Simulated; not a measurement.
**CoSi2/ZnS/CoSi2: the effect of an inserted layer**

What does a monolayer at the interface do to tunnelling in CoSi2/ZnS/CoSi2? Both electrodes are CoSi2 fluorite(111); the barrier is ZnS wurtzite(0001) (whole bilayers). In the first transport cell, after relaxation, the nearest pair of electrode and barrier is Si–S at 2.33 Å, along the normal, at the lower face and Si–Zn at 2.50 Å, along the normal, at the upper one. Added layers are forced onto the same net, whatever their own spacing. All share a net of side 3.79 Å, which strains the lower electrode by +0.0 % and the barrier by -1.6 %, against typed lattice constants near PBE's. The first steps treat the bulk electrodes alone.

Main program and level: unnamed code; PBE DFT, plane waves, PAW files, in the first sound run; inputs show where later runs differ.

This is a report of a sequence of runs, with most program output left out.

**1. The starting structure**

It takes space group Fm-3m (No. 225, cubic). The conventional cell has a = 5.360 Å, b = 5.360 Å, c = 5.360 Å, α = 90.00°, β = 90.00°, γ = 90.00°. Si has 4 Co at 2.32 Å nearest. Nearest to Co lie 8 Si at 2.32 Å. Farther neighbours are not listed.

**2. Layer spacing of the electrode**

The electrode is held to the junction's net and relaxed along the normal; its spacing is used for the ideal lead layers.

The input, input.yaml:

```yaml
crystal:
  lattice:
    - [3.79, 0.0, 0.0]
    - [-1.895, 3.2822362803, 0.0]
    - [0.0, 0.0, 9.283950671]
  atoms:
    - { symbol: Si, position: [0.0, 0.0, 0.0] }
    - { symbol: Co, position: [0.3333333333, 0.6666666667, 0.0833333333] }
    - { symbol: Si, position: [0.6666666667, 0.3333333333, 0.1666666667] }
    - { symbol: Si, position: [0.3333333333, 0.6666666667, 0.3333333333] }
    - { symbol: Co, position: [0.6666666667, 0.3333333333, 0.4166666667] }
    - { symbol: Si, position: [0.0, 0.0, 0.5] }
    - { symbol: Si, position: [0.6666666667, 0.3333333333, 0.6666666667] }
    - { symbol: Co, position: [0.0, 0.0, 0.75] }
    - { symbol: Si, position: [0.3333333333, 0.6666666667, 0.8333333333] }
kpoints:
  mp_grid: { grid: [12, 12, 3] }
scf:
  occupations: { method: fermi_dirac, width: 0.1 }
  max_iter: 150
hamiltonian:
  xc: pbe
relax:
  f_tol: 0.01
  max_steps: 40
  cell: { fix: [a, b, angles] }
```

Launch:

```sh
> dft run input.yaml --threads 8 --pin off --max-ram 24576MiB --backend cpu --events-out ev --progress --plain --runs-dir out
```

The job ended after 14 s (8 threads of Intel Xeon Platinum 8259CL at 2.50GHz (Skylake/Cascade Lake), shared host; peak memory 0.81 GiB).

This run has no spin polarisation, although Co can carry a moment.

Little changed from the start: no atom moved by 0.005 Å and no cell edge by 0.1 %.

Numbers from this step:

```yaml
free_energy: -19197.5981 eV
fermi_energy: 12.86 eV
pressure: 0.2106 GPa
```

**3. Relaxing the interfaces, 12 atoms**

System of this step: CoSi2/ZnS/CoSi2. The cell holds 12 atoms: 6 Si, 2 Co, 2 S and 2 Zn. Its edges and angles: a = 3.790 Å, b = 3.790 Å, c = 30.753 Å, α = 90.0°, β = 90.0°, γ = 120.0°. Vacuum lies along c.

Tunnelling depends exponentially on distance, so the interfaces are relaxed first. A short slab in vacuum serves: only the barrier and the layers next to it are taken over, and later cells can add or drop layers in the barrier's middle. The dipole correction removes the field that unlike faces would set up across the vacuum.

The input, input.yaml:

```yaml
crystal:
  lattice:
    - [3.79, 0.0, 0.0]
    - [-1.895, 3.2822362803, 0.0]
    - [0.0, 0.0, 30.7533155019]
  atoms:
    - { symbol: Si, position: [0.33333333, 0.66666667, 0.2601345536] }
    - { symbol: Si, position: [0.0, 0.0, 0.3104486445] }
    - { symbol: Co, position: [0.33333333, 0.66666667, 0.33560569] }
    - { symbol: Si, position: [0.66666667, 0.33333333, 0.3607627354] }
    - { symbol: S, position: [0.66666667, 0.33333333, 0.4326249059] }
    - { symbol: Zn, position: [0.0, 0.0, 0.4581375005] }
    - { symbol: S, position: [0.0, 0.0, 0.5363346402] }
    - { symbol: Zn, position: [0.66666667, 0.33333333, 0.5618472349] }
    - { symbol: Si, position: [0.66666667, 0.33333333, 0.6392372646] }
    - { symbol: Co, position: [0.0, 0.0, 0.66439431] }
    - { symbol: Si, position: [0.33333333, 0.66666667, 0.6895513555] }
    - { symbol: Si, position: [0.0, 0.0, 0.7398654464] }
kpoints:
  mp_grid: { grid: [8, 8, 1] }
scf:
  occupations: { method: fermi_dirac, width: 0.1 }
  max_iter: 150
hamiltonian:
  xc: pbe
efield:
  axis: 3
  dipole_correction: true
relax:
  f_tol: 0.04
  max_steps: 60
output:
  forces: true
```

Elapsed: 20 s, on 8 threads; peak memory 1.3 GiB.

The steps of the relaxation:

| step | energy less that of the first step (eV) | largest force component (eV/Å) |
| --- | --- | --- |
| 1 | 0.0000 | 1.2658 |
| 2 | -0.1990 | 0.6041 |
| 3 | -0.2621 | 0.1118 |
| 4 | -0.2646 | 0.0499 |
| 5 | -0.2654 | 0.0334 |

Forces are held to the 6 operations that the run works with; a distortion that breaks them can't arise in this run.

The atoms that moved most (Å):

| atom | dx | dy | dz | length |
| --- | --- | --- | --- | --- |
| Si9 | 0.000 | 0.000 | 0.207 | 0.207 |
| Co3 | 0.000 | 0.000 | -0.200 | 0.200 |
| Si11 | 0.000 | 0.000 | 0.123 | 0.123 |
| Si1 | 0.000 | 0.000 | -0.112 | 0.112 |
| Si4 | 0.000 | 0.000 | -0.102 | 0.102 |
| Si2 | 0.000 | 0.000 | -0.096 | 0.096 |
| Zn8 | 0.000 | 0.000 | 0.089 | 0.089 |
| Zn6 | 0.000 | 0.000 | 0.067 | 0.067 |

Final coordinates:

```cif
data_structure
_symmetry_space_group_name_H-M 'P 1'
_symmetry_Int_Tables_number 1
_cell_length_a 3.7900
_cell_length_b 3.7900
_cell_length_c 30.7533
_cell_angle_alpha 90.000
_cell_angle_beta 90.000
_cell_angle_gamma 120.000
_cell_volume 382.56
loop_
_atom_site_label
_atom_site_type_symbol
_atom_site_fract_x
_atom_site_fract_y
_atom_site_fract_z
_atom_site_occupancy
Si1 Si 0.33333 0.66667 0.25651 1
Si2 Si 0.00000 0.00000 0.30734 1
Co3 Co 0.33333 0.66667 0.32911 1
Si4 Si 0.66667 0.33333 0.35743 1
S5 S 0.66667 0.33333 0.43308 1
Zn6 Zn 0.00000 0.00000 0.46032 1
S7 S 0.00000 0.00000 0.53646 1
Zn8 Zn 0.66667 0.33333 0.56476 1
Si9 Si 0.66667 0.33333 0.64598 1
Co10 Co 0.00000 0.00000 0.66567 1
Si11 Si 0.33333 0.66667 0.69354 1
Si12 Si 0.00000 0.00000 0.73874 1
```

This step gave:

```
free energy               : -22510.6462 eV
Fermi energy              : 2.274 eV
work function, upper face : 4.878 eV
work function, lower face : 5.442 eV
dipole moment             : 0.03880 e·Å
dipole field              : 0.01835 V/Å
```

The largest force component on a free atom ends at 0.033 eV/Å. The work functions of the outer faces are 5.44 and 4.88 eV.

**4. Transmission over a wide range of energy, inserted clean, atomic planes in the barrier 4**

This step: PBE DFT, plane waves, PAW files; ballistic transmission by layer matching between semi-infinite leads.

System of this step: CoSi2/ZnS/CoSi2. The cell holds 56 atoms: 18 Co, 34 Si, 2 S and 2 Zn. Cell: a = 3.790 Å, b = 3.790 Å, c = 73.816 Å, α = 90.0°, β = 90.0°, γ = 120.0°. Regions: left electrode, 26 atoms (9 Co and 17 Si); barrier, 4 atoms (2 S and 2 Zn); right electrode, 26 atoms (17 Si and 9 Co). Vacuum lies along c.

The relaxed core is set between ideal electrode layers (this cell holds 4 atomic planes between the electrodes; where that differs from the relaxed slab, whole periods were copied in or cut out without a new relaxation), which the solver continues as semi-infinite leads. A wide energy window on a coarse mesh (12×12) shows where the Fermi level lies against the barrier's bands; the projected density of states shows how far the metals' states reach in.

The input, input.yaml:

```yaml
crystal:
  lattice:
    - [3.79, 0.0, 0.0]
    - [-1.895, 3.2822362803, 0.0]
    - [0.0, 0.0, 73.8164343054]
  atoms:
    - { symbol: Co, position: [0.66666667, 0.33333333, 0.0948298311] }
    - { symbol: Si, position: [0.0, 0.0, 0.105274964] }
    - { symbol: Si, position: [0.66666667, 0.33333333, 0.1262674872] }
    - { symbol: Co, position: [0.0, 0.0, 0.1367126201] }
    - { symbol: Si, position: [0.33333333, 0.66666667, 0.147157753] }
    - { symbol: Si, position: [0.0, 0.0, 0.1681502762] }
    - { symbol: Co, position: [0.33333333, 0.66666667, 0.1785954091] }
    - { symbol: Si, position: [0.66666667, 0.33333333, 0.189040542] }
[... 44 atom lines left out ...]
    - { symbol: Co, position: [0.33333333, 0.66666667, 0.8632873799] }
    - { symbol: Si, position: [0.66666667, 0.33333333, 0.8737325128] }
    - { symbol: Si, position: [0.33333333, 0.66666667, 0.894725036] }
    - { symbol: Co, position: [0.66666667, 0.33333333, 0.9051701689] }
kpoints:
  mp_grid: { grid: [8, 8, 1] }
scf:
  occupations: { method: fermi_dirac, width: 0.1 }
  max_iter: 150
hamiltonian:
  xc: pbe
output:
  transmission:
    kmesh: [12, 12]
    e_range: [-2, 3]
    de: 0.1
    leads: [[11, 14], [42, 45]]
  dos: { projected: true, e_range: [-6, 5], de: 0.05 }
  write_potential: true
  write_density: true
  volumetric_format: npy
```

Elapsed: 3.6 min, on 8 threads; peak memory 9.9 GiB.

This step gave:

```
free energy                                         : -122352.3885 eV
Fermi energy                                        : 9.184 eV
level to which the leads are filled                 : 0 eV from the Fermi level
transmission at the Fermi level (a spin, zone mean) : 0.04500
channels of the lower lead                          : 1.271
channels of the upper lead                          : 1.271
potential step in the lower lead                    : 8 meV
potential step in the upper lead                    : 5 meV
```

One spin. The transmission, zone mean by energy, zero at the Fermi level:

energy (eV), transmission, zone mean and a bar:
```
    -2.00      0.071 ####
    -1.90      0.149 ##########
    -1.80      0.077 #####
    -1.50      0.159 ###########
    -1.30      0.043 ##
    -1.10      0.142 ##########
    -1.00      0.094 ######
    -0.80      0.094 ######
    -0.60      0.101 #######
    -0.50      0.117 ########
    -0.30      0.072 ####
    -0.10      0.031 #
     0.00      0.045 ##
     0.10      0.024 #
     0.40      0.019 #
     0.60      0.021 #
     0.90      0.012 
     1.10      0.012 
     1.30      0.025 #
     1.60      0.040 ##
     1.80      0.052 ###
     2.00      0.069 ####
     2.30      0.301 #####################
     2.40      0.419 ##############################
     2.50      0.342 ########################
     2.80      0.308 ######################
     3.00      0.204 ##############
```

One spin. Open channels, zone mean against energy, zero at the Fermi level:

| energy (eV) | lower lead | upper lead |
| --- | --- | --- |
| -2.00 | 1.49 | 1.49 |
| -1.80 | 2.04 | 2.04 |
| -1.50 | 1.28 | 1.28 |
| -1.30 | 1.51 | 1.51 |
| -1.00 | 1.63 | 1.63 |
| -0.80 | 1.67 | 1.67 |
| -0.60 | 1.88 | 1.88 |
| -0.30 | 1.65 | 1.65 |
| -0.10 | 1.35 | 1.35 |
| 0.00 | 1.27 | 1.27 |
| 0.10 | 1.23 | 1.23 |
| 0.40 | 1.02 | 1.02 |
| 0.60 | 0.896 | 0.896 |
| 0.90 | 0.597 | 0.597 |
| 1.10 | 0.556 | 0.556 |
| 1.30 | 0.639 | 0.639 |
| 1.60 | 0.597 | 0.618 |
| 1.80 | 0.882 | 0.882 |
| 2.00 | 1.30 | 1.30 |
| 2.30 | 1.84 | 1.84 |
| 2.50 | 1.80 | 1.80 |
| 2.80 | 1.23 | 1.23 |
| 3.00 | 0.875 | 0.833 |

Transmission over k1 and k2. At 0.0000 eV from the Fermi level.

Values, 12 rows by 12 columns:
```
0.000 0.021 0.026 0.015 0.015 0.026 0.021 0.000 0.000 0.000 0.000 0.000
0.023 0.026 0.024 0.047 0.486 0.047 0.024 0.026 0.023 0.000 0.000 0.000
0.019 0.015 0.047 0.022 0.011 0.011 0.022 0.047 0.015 0.019 0.000 0.000
0.023 0.015 0.486 0.011 0.080 0.076 0.080 0.011 0.486 0.015 0.023 0.000
0.000 0.026 0.047 0.011 0.076 0.089 0.089 0.076 0.011 0.047 0.026 0.000
0.000 0.021 0.024 0.022 0.080 0.089 0.114 0.089 0.080 0.022 0.024 0.021
0.000 0.000 0.026 0.047 0.011 0.076 0.089 0.089 0.076 0.011 0.047 0.026
0.023 0.000 0.023 0.015 0.486 0.011 0.080 0.076 0.080 0.011 0.486 0.015
0.019 0.000 0.000 0.019 0.015 0.047 0.022 0.011 0.011 0.022 0.047 0.015
0.023 0.000 0.000 0.000 0.023 0.026 0.024 0.047 0.486 0.047 0.024 0.026
0.000 0.000 0.000 0.000 0.000 0.000 0.021 0.026 0.015 0.015 0.026 0.021
0.000 0.000 0.023 0.019 0.023 0.000 0.000 0.000 0.023 0.019 0.023 0.000
```
Columns: k1 (b1) from -0.5 to 0.417; rows upwards: k2 (b2) from -0.5 to 0.417.

Open channels of the lower lead over k1 and k2. At 0.0000 eV from the Fermi level.

Ten even steps from '_' (0.00) to '@' (3.00):
```
__------------__________
----****--****----______
----************----____
------**@@@@@@**------__
__--****@@@@@@@@****--__
__--****@@@@@@@@@@****--
____--****@@@@@@@@****--
--__------**@@@@@@**----
--____----************--
--______----****--****--
____________------------
____------______------__
```
Columns: k1 (b1) from -0.5 to 0.417; rows upwards: k2 (b2) from -0.5 to 0.417.

Projected DOS an atom over height of the atomic layer and energy from the Fermi level. Layers: Co Si Si Co Si Si Co Si Si Co Si Si Co Si Si Co Si Si Co Si Si Co Si Si Co Si S Zn S Zn Si Co Si Si Co Si Si Co Si Si Co Si Si Co Si Si Co Si Si Co Si Si Co Si Si Co; projections on atoms miss part of the total, and the computed bands can run out at the top of the range; a column is the mean of 4 neighbouring layers, the last of those left over.

Ten even steps from '0' (0.07 states/eV) to '9' (2.35 states/eV), each cell a mean:
```
00000000000000
11111111111111
01222211222210
11000010000011
11111110111111
21222110222212
11110000001011
10000000000001
10000000000001
10000000000001
31121221112113
72242222234227
83353354235338
75595535559557
32242224224223
31121123112113
32221233122223
33343322334333
12222221222221
01111111111110
00000001100000
00000011000000
```
Columns: height of the atomic layer (Å) from 8.55 to 65.3 (not evenly spaced); rows upwards: energy from the Fermi level (eV) from -6 to 5.

At the Fermi level the transmission is 0.045, as a zone mean for one spin on this coarse mesh. At the Fermi level the layers of this cell's barrier hold from 0.022 to 0.16 states an eV and atom. In the worse lead the potential repeats within 8 meV, which the program lets pass.

**5. Conductance, inserted clean, atomic planes in the barrier 4**

The conductance needs T(E) within ten thermal energies of the Fermi level, on steps under 1.5 kT, and a finer mesh (24×24), since the current can rest on few wavevectors.

input.yaml, as its differences from that of step 4:

```diff
@@ -71,9 +71,5 @@
   transmission:
-    kmesh: [12, 12]
-    e_range: [-2, 3]
-    de: 0.1
+    kmesh: [24, 24]
+    e_range: [-0.26, 0.27]
+    de: 0.0375
     leads: [[11, 14], [42, 45]]
-  dos: { projected: true, e_range: [-6, 5], de: 0.05 }
-  write_potential: true
-  write_density: true
-  volumetric_format: npy
```

Wall time 3.7 min (8 threads); peak memory 9.4 GiB.

This step gave:

```yaml
transmission_at_the_fermi_level_a_spin_zone_mean: 0.03355
channels_of_the_lower_lead: 1.307
channels_of_the_upper_lead: 1.286
ballistic_conductance_of_the_lower_lead: 8.10e14 S/m²
ballistic_conductance_of_the_upper_lead: 8.09e14 S/m²
junction_conductance: 1.91e13 S/m²
error_estimates_by_source_in_the_log_s_order: 0.2, 0, 10, 3.3, 1.3 %
resistance_area_product_beyond_the_leads: 0.05112 Ω um²
```

One spin. Transmission, zone mean against energy, zero at the Fermi level:

| energy (eV) | transmission, zone mean |
| --- | --- |
| -0.260 | 0.0452 |
| -0.223 | 0.0417 |
| -0.185 | 0.0393 |
| -0.147 | 0.0372 |
| -0.110 | 0.0339 |
| -0.072 | 0.0321 |
| -0.035 | 0.0309 |
| 0.003 | 0.0335 |
| 0.040 | 0.0291 |
| 0.077 | 0.0269 |
| 0.115 | 0.0259 |
| 0.152 | 0.0252 |
| 0.190 | 0.0241 |
| 0.228 | 0.0242 |
| 0.265 | 0.0236 |

One spin. Table of open channels, zone mean by energy, zero at the Fermi level:

| energy (eV) | lower lead | upper lead |
| --- | --- | --- |
| -0.260 | 1.56 | 1.54 |
| -0.223 | 1.54 | 1.54 |
| -0.185 | 1.49 | 1.49 |
| -0.147 | 1.44 | 1.44 |
| -0.110 | 1.40 | 1.40 |
| -0.072 | 1.38 | 1.38 |
| -0.035 | 1.32 | 1.32 |
| 0.003 | 1.31 | 1.29 |
| 0.040 | 1.26 | 1.26 |
| 0.077 | 1.21 | 1.21 |
| 0.115 | 1.21 | 1.21 |
| 0.152 | 1.20 | 1.20 |
| 0.190 | 1.16 | 1.16 |
| 0.228 | 1.14 | 1.14 |
| 0.265 | 1.09 | 1.09 |

Transmission over k1 and k2. At 0.0025 eV from the Fermi level.

Values, 12 rows by 16 columns, each cell a mean:
```
0.000 0.007 0.030 0.025 0.018 0.020 0.027 0.019 0.007 0.000 0.000 0.000 0.000 0.000 0.000 0.000
0.023 0.029 0.033 0.035 0.042 0.167 0.064 0.037 0.030 0.030 0.019 0.004 0.000 0.000 0.000 0.000
0.021 0.020 0.033 0.025 0.026 0.022 0.023 0.024 0.021 0.040 0.019 0.021 0.006 0.000 0.000 0.000
0.023 0.018 0.095 0.117 0.036 0.079 0.079 0.079 0.068 0.035 0.124 0.077 0.020 0.016 0.000 0.000
0.015 0.026 0.050 0.052 0.036 0.078 0.081 0.086 0.082 0.078 0.038 0.064 0.032 0.031 0.015 0.000
0.000 0.016 0.031 0.022 0.039 0.078 0.083 0.100 0.106 0.089 0.078 0.058 0.022 0.028 0.024 0.003
0.000 0.000 0.031 0.036 0.034 0.041 0.079 0.084 0.098 0.094 0.079 0.079 0.021 0.036 0.038 0.020
0.012 0.000 0.013 0.025 0.032 0.175 0.029 0.068 0.079 0.078 0.078 0.080 0.017 0.196 0.011 0.025
0.013 0.000 0.000 0.007 0.019 0.011 0.063 0.029 0.048 0.047 0.048 0.046 0.025 0.070 0.010 0.020
0.015 0.000 0.000 0.000 0.003 0.020 0.030 0.034 0.022 0.039 0.128 0.135 0.030 0.024 0.037 0.027
0.004 0.000 0.000 0.000 0.000 0.000 0.010 0.015 0.028 0.036 0.014 0.007 0.022 0.033 0.028 0.019
0.000 0.000 0.008 0.011 0.010 0.011 0.004 0.000 0.000 0.010 0.023 0.022 0.021 0.026 0.015 0.000
```
Columns: k1 (b1) from -0.5 to 0.458; rows upwards: k2 (b2) from -0.5 to 0.458.

G = 1.9e13 S/m² (1/G = 0.0524 Ω µm²). The largest error estimate is 10 %, from the mesh across the current. In the worse lead the potential repeats within 8 meV, which the program lets pass. By hand, Landauer's formula with T at one energy: G = (e²/h) ΣT / A = 3.874e-5 S × 0.0671 / 12.44 Å² = 2.1e13 S/m², with T summed over both spins. The printed value averages T over the Fermi window and is 0.91 times this.

(Continued in part 2 of 3.)

[Logs are printed without paths, hosts, clocks, repeated set-up lines and the standing remarks that a program may print on its own settings, such as how far it seeks lower states.]

[Hosts, paths, dates, database ids (printed as entryN), source tags and the programs' standing remarks are cut or masked in the printed files.]
